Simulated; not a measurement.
# Honeycomb GaN monolayer in a perpendicular field

Wanted: the out-of-plane response of the honeycomb GaN monolayer. A positive field points along +c.

Calculated with an electronic-structure code; plane-wave DFT, PBE-D3(BJ), built-in PAW.

Report form: the programs' logs are mostly left out.

## (1) Set-up

The cell holds 2 atoms: 1 N and 1 Ga. Its edges and angles: a = 3.210 Å, b = 3.210 Å, c = 31.000 Å, α = 90.0°, β = 90.0°, γ = 120.0°. Vacuum lies along c.

## (2) Relaxing the slab

The starting cell is a guess, so the in-plane lattice and the atoms are relaxed first, with the slab cut off from its images along the normal.

File input.yaml:

```yaml
crystal:
  lattice:
    - [3.21, 0.0, 0.0]
    - [-1.605, 2.7799415461, 0.0]
    - [0.0, 0.0, 31.0]
  atoms:
    - { symbol: "N", position: [0.6666666667, 0.3333333333, 0.5] }
    - { symbol: Ga, position: [0.3333333333, 0.6666666667, 0.5] }
  periodic: [true, true, false]
kpoints:
  mp_grid: { grid: [12, 12, 1] }
hamiltonian:
  xc: pbe
  dispersion: d3bj
scf:
  occupations: { method: fermi_dirac, width: 0.05 }
  convergence: { dr2_threshold: 1.0e-09 }
relax:
  f_tol: 0.004
  max_steps: 90
  cell: {}
output:
  write_potential: true
  write_density: true
  volumetric_format: npy
```

Command:

```
$ dft run input.yaml --threads 2 --pin off --max-ram 3072MiB --backend cpu --events-out ev --progress --plain --runs-dir out
```

The job ended after 11 s (2 threads of Arm Neoverse V2, shared host; peak memory 0.47 GiB).

Relaxation path:

| step | energy less that of the first step (eV) | largest force component (eV/Å) | volume (Å³) |
| --- | --- | --- | --- |
| 1 | 0.0000 | 0.0000 | 276.63 |
| 2 | -0.0001 | 0.0000 | 276.36 |
| 3 | -0.0002 | 0.0000 | 276.06 |
| 4* | -0.0001 | 0.0000 | 276.06 |

Relaxation steps marked * repeat the geometry before them on a plane-wave basis chosen anew for their cell, so energy and pressure can jump there.

Forces are held to the 12 operations that the run works with; a distortion that breaks them can't arise in this run.

```csv
cell as run,before,after,change
a (Å),3.210,3.207,-0.1 %
b (Å),3.210,3.207,-0.1 %
```

The relaxed structure:

```xyz
2
Lattice="3.2067 0.0000 0.0000 -1.6034 2.7771 0.0000 0.0000 0.0000 31.0000" Properties=species:S:1:pos:R:3
N     1.6034    0.9257   15.5000
Ga    0.0000    1.8514   15.5000
```

This step gave:

```
gap on the k-mesh : 2.184 eV
```

The lattice constant a goes from 3.210 to 3.207 Å.

## (3) Atoms held, field 0

A sawtooth potential applies the field, turning back in the middle of the vacuum. With the dipole correction the typed value is the field outside the slab. The induced dipole is small, so the SCF threshold is tight.

The cell differs from the one that the last finished run ended in (c 31.000 → 18.000 Å).

File input.yaml:

```yaml
crystal:
  lattice:
    - [3.2067065979, 0.0, 0.0]
    - [-1.603353299, 2.7770893763, 0.0]
    - [0.0, 0.0, 18.0]
  atoms:
    - { symbol: "N", position: [0.6666666667, 0.3333333333, 0.5] }
    - { symbol: Ga, position: [0.3333333333, 0.6666666667, 0.5] }
kpoints:
  mp_grid: { grid: [18, 18, 1] }
  band_path:
    path: [[0, 0, 0], [0.5, 0, 0], [0.33333333, 0.33333333, 0], [0, 0, 0]]
    npoints: 16
hamiltonian:
  xc: pbe
  dispersion: d3bj
scf:
  occupations: { method: fermi_dirac, width: 0.02585 }
  convergence: { dr2_threshold: 1.0e-10 }
efield:
  axis: 3
  dipole_correction: true
  ramp_position: 0.97
  ramp_width: 0.06
  amplitude: 0
output:
  dos: { projected: true, e_range: [-6, 5] }
  write_potential: true
  write_density: true
  volumetric_format: npy
  elf: true
```

Wall time 5.6 s (2 threads); peak memory 0.4 GiB.

Numbers from this step:

```yaml
dipole_along_the_normal: -2.53e-6 e·Å
gap_along_the_path: 2.184 eV
smallest_direct_gap_along_the_path: 2.471 eV
ionisation_energy_upper_face: 5.294 eV
electron_affinity_upper_face: 3.110 eV
gap_the_smaller_of_path_and_mesh: 2.184 eV
```

Running mean over a fixed 2.7 Å (it still follows the layers) of the planar mean; the ramp of the sawtooth is left out. The electron's electrostatic potential energy less the Fermi level by z:

```csv
z (Å),electron's electrostatic potential energy less the Fermi level (eV)
2.88,4.18
3.17,4.18
3.60,4.18
3.89,4.18
4.18,4.18
4.46,4.18
4.90,4.18
5.18,4.18
5.47,4.17
5.90,4.14
6.19,4.09
6.48,3.96
6.91,3.39
7.20,2.40
7.49,0.770
7.78,-1.15
8.21,-3.35
8.50,-4.03
8.78,-4.28
9.22,-4.28
9.50,-4.03
9.79,-3.35
10.22,-1.15
10.51,0.770
10.80,2.40
11.09,3.39
11.52,3.96
11.81,4.09
12.10,4.14
12.53,4.17
12.82,4.18
13.10,4.18
13.54,4.18
13.82,4.18
14.11,4.18
14.40,4.18
14.83,4.18
15.12,4.18
```

The density of states has structure finer than the step of the table below, so its rows give means over 0.25 eV, whole bins alone (the curve runs from -6 to 3.07 eV). Peaks (eV: height): -3.080: 2.07, -2.500: 2.13, -1.450: 3.49.

Table of density of states by energy, zero at the Fermi level of the run, which the smearing sets inside the gap; means over each step:

| energy (eV) | density of states (states/eV a cell) |
| --- | --- |
| -5.75 | 0.403 |
| -5.50 | 0.343 |
| -5.25 | 0.513 |
| -5.00 | 0.558 |
| -4.75 | 0.594 |
| -4.50 | 0.612 |
| -4.25 | 0.643 |
| -4.00 | 0.692 |
| -3.75 | 0.896 |
| -3.50 | 1.47 |
| -3.25 | 1.35 |
| -3.00 | 1.83 |
| -2.75 | 1.10 |
| -2.50 | 1.31 |
| -2.25 | 1.25 |
| -2.00 | 1.28 |
| -1.75 | 1.46 |
| -1.50 | 2.04 |
| -1.25 | 1.14 |
| -1.00 | 0.0353 |
| -0.75 | 0 |
| -0.50 | 0 |
| -0.25 | 0 |
| 0.00 | 0 |
| 0.25 | 0 |
| 0.50 | 0 |
| 0.75 | 0 |
| 1.00 | 0.00429 |
| 1.25 | 0.100 |
| 1.50 | 0.133 |
| 1.75 | 0.167 |
| 2.00 | 0.198 |
| 2.25 | 0.235 |
| 2.50 | 0.272 |
| 2.75 | 0.310 |

The projected DOS per atom has structure finer than the step of the table below, so its rows give means over 0.25 eV, whole bins alone (the curve runs from -5.96 to 3.04 eV). Peaks (eV: height): -3.080: 0.931, -2.450: 0.952, -1.460: 1.28.

Layers: GaN from below. Table of projected DOS per atom by energy from the Fermi level; means over each step:

energy from the Fermi level (eV), projected DOS per atom (states/eV) and a bar:
```
    -5.75       0.20 ######
    -5.50       0.18 #####
    -5.25       0.25 ########
    -5.00       0.28 #########
    -4.75       0.30 #########
    -4.50       0.30 #########
    -4.25       0.32 ##########
    -4.00       0.34 ##########
    -3.75       0.45 ##############
    -3.50       0.72 ######################
    -3.25       0.70 #####################
    -3.00       0.88 ###########################
    -2.75       0.54 ################
    -2.50       0.63 ###################
    -2.25       0.63 ###################
    -2.00       0.64 ###################
    -1.75       0.73 ######################
    -1.50       0.99 ##############################
    -1.25       0.53 ################
    -1.00       0.05 ##
    -0.75       0.00 
    -0.50       0.00 
    -0.25       0.00 
     0.00       0.00 
     0.25       0.00 
     0.50       0.00 
     0.75       0.00 
     1.00       0.00 
     1.25       0.04 #
     1.50       0.06 ##
     1.75       0.07 ##
     2.00       0.09 ###
     2.25       0.10 ###
     2.50       0.11 ###
     2.75       0.13 ####
```

Electronic bands along the path, in eV, zero at the Fermi level of the run, which the smearing sets inside the gap:

```csv
point,band 7,band 8,band 9,band 10,band 11,band 12,band 13
Γ,-3.69,-1.40,-1.40,1.07,3.67,3.96,4.71
halfway,-4.62,-2.78,-2.37,3.07,4.25,5.24,5.93
M,-7.19,-3.19,-1.45,3.67,4.16,7.16,8.14
halfway,-6.98,-4.27,-1.30,3.82,5.34,7.43,8.13
K,-6.66,-5.37,-1.11,3.97,6.31,7.78,8.25
halfway,-5.00,-3.03,-2.51,3.66,4.30,5.71,6.20
Γ,-3.69,-1.40,-1.40,1.07,3.67,3.96,4.71
```

Valence density in the ca plane at fractional y = 0.333, with atoms of N within 0.2 Å of it. It is the smooth field of the valence electrons, not physical close to the nuclei.

Ten steps, logarithmic in the rise over the least value, from '0' (0.0 e/Å³) to '9' (3.5 e/Å³), each cell a mean:
```
00000000000000000013567642000000000000000000
00000000000000000013699852100000000000000000
00000000000000000014799852100000000000000000
00000000000000000013689752100000000000000000
00000000000000000013567542000000000000000000
00000000000000000012355431000000000000000000
00000000000000000012355421000000000000000000
00000000000000000012455431000000000000000000
```
Columns run along c (18.0 Å), rows up along a (3.2 Å). Atoms in or near the plane, at fractional coordinates: N at (0.50, 0.67).

ELF in the ca plane at fractional y = 0.333, with atoms of N within 0.2 Å of it. It is the smooth field of the valence electrons, not physical close to the nuclei.

Ten even steps from '0' (0.00) to '9' (0.82), each cell a mean:
```
00000000000000000135788864200000000000000000
00000000000000000247987986310000000000000000
00000000000000001258962996410000000000000000
00000000000000000247987986310000000000000000
00000000000000000125788763100000000000000000
00000000000000000012333321000000000000000000
00000000000000000001222221000000000000000000
00000000000000000012333332000000000000000000
```
Columns run along c (18.0 Å), rows up along a (3.2 Å). Atoms in or near the plane, at fractional coordinates: N at (0.50, 0.67).

Electrostatic potential energy in the ca plane at fractional y = 0.333, with atoms of N within 0.2 Å of it. With pseudopotentials it is smooth inside the atoms' cores, unlike the true potential.

Values in units of 1e0 eV, 5 rows by 16 columns, each cell a mean:
```
 2.1  2.1  2.1  2.1  2.1  2.1  2.2 -3.4 -5.6  2.2  2.1  2.1  2.1  2.1  2.1  2.1
 2.1  2.1  2.1  2.1  2.1  2.2  2.5 -6.4 -9.0  2.4  2.2  2.1  2.1  2.1  2.1  2.1
 2.1  2.1  2.1  2.1  2.1  2.1  2.2 -3.6 -5.8  2.2  2.1  2.1  2.1  2.1  2.1  2.1
 2.1  2.1  2.1  2.1  2.1  2.0  1.5 -4.2 -5.9  1.1  2.0  2.1  2.1  2.1  2.1  2.1
 2.1  2.1  2.1  2.1  2.1  2.0  1.5 -4.2 -5.9  1.1  2.0  2.1  2.1  2.1  2.1  2.1
```
Columns run along c (18.0 Å; values clipped at the 3rd and 97th percentile), rows up along a (3.2 Å). Atoms in or near the plane, at fractional coordinates: N at (0.50, 0.67).

The gap is 2.18 eV, with the valence edge 5.29 eV and the conduction edge 3.11 eV under the upper vacuum level.

## (4) Atoms held, field 0.1 V/Å

Edit input.yaml of step 3 so:

```diff
@@ -24,5 +24,4 @@
   ramp_width: 0.06
-  amplitude: 0
+  amplitude: 0.1
 output:
-  dos: { projected: true, e_range: [-6, 5] }
   write_potential: true
@@ -30,2 +29 @@
   volumetric_format: npy
-  elf: true
```

It took 6.2 s on 2 threads; peak memory 0.38 GiB.

The dipole is 0.0127 e·Å, and the gap 2.183 eV.

## (5) Atoms held, field -0.1 V/Å

Edit input.yaml of step 4 so:

```diff
@@ -24,3 +24,3 @@
   ramp_width: 0.06
-  amplitude: 0.1
+  amplitude: -0.1
 output:
```

Run time: 6.2 s. Hardware: 2 threads; peak memory 0.38 GiB; 12 s of CPU time.

The dipole is -0.0127 e·Å, and the gap 2.183 eV.

## (6) Response, atoms held

This step: plane-wave DFT, PBE-D3(BJ), built-in PAW; response to a field along the normal, atoms held.

The dipoles give the slope, and the difference of two potentials shows where the field is screened.

This step gave:

* equivalent conductor thickness p/(ε₀AE): 2.580 Å
* distance between the outer atoms: 0 Å

Dipole of the cell against applied field:

| applied field (V/Å) | dipole of the cell (e·Å) |
| --- | --- |
| -0.1000 | -0.0127 |
| 0.0000 | -2.5e-6 |
| 0.1000 | 0.0127 |

Local field over the applied field, running mean. From the potentials at -0.1 and 0.1 V/Å; running mean over 2.5 Å. Local field over applied field against z:

| z (Å) | local field over applied field |
| --- | --- |
| 4.5 | 0.998 |
| 5.0 | 0.994 |
| 5.5 | 0.983 |
| 6.0 | 0.954 |
| 6.5 | 0.887 |
| 7.0 | 0.757 |
| 7.5 | 0.581 |
| 8.0 | 0.410 |
| 8.5 | 0.258 |
| 9.0 | 0.196 |
| 9.5 | 0.258 |
| 10.0 | 0.410 |
| 10.5 | 0.581 |
| 11.0 | 0.757 |
| 11.5 | 0.887 |
| 12.0 | 0.954 |
| 12.5 | 0.983 |
| 13.0 | 0.994 |
| 13.5 | 0.998 |

Electrons, planar mean, per unit field. Induced electron density against z:

z (Å), induced electron density (e/Å³ per V/Å) and a bar from the least value:
```
     4.03    0.00000 ###############
     4.32    0.00000 ###############
     4.61    0.00001 ###############
     4.90    0.00002 ###############
     5.04    0.00003 ###############
     5.33    0.00005 ###############
     5.62    0.00010 ###############
     5.90    0.00018 ################
     6.19    0.00032 ################
     6.48    0.00056 #################
     6.77    0.00096 ###################
     7.06    0.00157 #####################
     7.20    0.00196 #######################
     7.49    0.00289 ##########################
     7.78    0.00373 ##############################
     8.06    0.00386 ##############################
     8.35    0.00248 #########################
     8.64   -0.00014 ##############
     8.93   -0.00056 #############
     9.07    0.00056 #################
     9.36    0.00014 ################
     9.65   -0.00248 #####
     9.94   -0.00386 
    10.22   -0.00373 
    10.51   -0.00289 ####
    10.80   -0.00196 #######
    10.94   -0.00157 #########
    11.23   -0.00096 ###########
    11.52   -0.00056 #############
    11.81   -0.00032 ##############
    12.10   -0.00018 ##############
    12.38   -0.00010 ###############
    12.67   -0.00005 ###############
    12.96   -0.00003 ###############
    13.10   -0.00002 ###############
    13.39   -0.00001 ###############
    13.68    0.00000 ###############
    13.97    0.00000 ###############
```

The smaller of the gaps on the path and on the k-mesh, counted as 0 under 0.03 eV. The gap stays at 2.18 eV for applied field from -0.1 to 0.1 V/Å.

By hand: between -0.1 and 0.1 V/Å the dipole changes by 0.02539 e·Å, a slope of 0.1270 e·Å²/V. A perfect conductor of thickness t has p = ε₀AEt, so t = 180.95 × 0.1270 / 8.905 = 2.58 Å (e/ε₀ = 180.95 V·Å, A in Å²).

The induced dipole is that of a conductor 2.58 Å thick.

## (7) Results

```
gap without field                          : 2.18 eV
ionisation energy, upper face              : 5.29 eV
electron affinity, upper face              : 3.11 eV
equivalent conductor thickness, atoms held : 2.58 Å
```

**Reading.** The induced dipole equals that of a perfect conductor 2.58 Å thick, for a flat layer of atoms; an out-of-plane ε follows only once a thickness t is chosen, by 1 − 1/ε = 2.58 Å / t. The gap stays within 0.01 eV of 2.18 eV over the fields run, up to 0.1 V/Å in size. Semilocal functionals give gaps that are too small, and excitons are not included. Spin-orbit coupling is left out.

[Logs are printed without paths, hosts, clocks, repeated set-up lines and the standing remarks that a program may print on its own settings, such as how far it seeks lower states.]

[Hosts, paths, dates, database ids (printed as entryN), source tags and the programs' standing remarks are cut or masked in the printed files.]

[Maps of the electrostatic potential energy from the program leave out the sawtooth potential of an applied field or a dipole correction, so their vacuum need not be flat; planar profiles and work functions include it.]

[The density of states shown here was stored with 400 of the rows of the run's finer table, so its peaks can read low, often by over a quarter, or be missed, and its means over a window can be off by a tenth or more.]
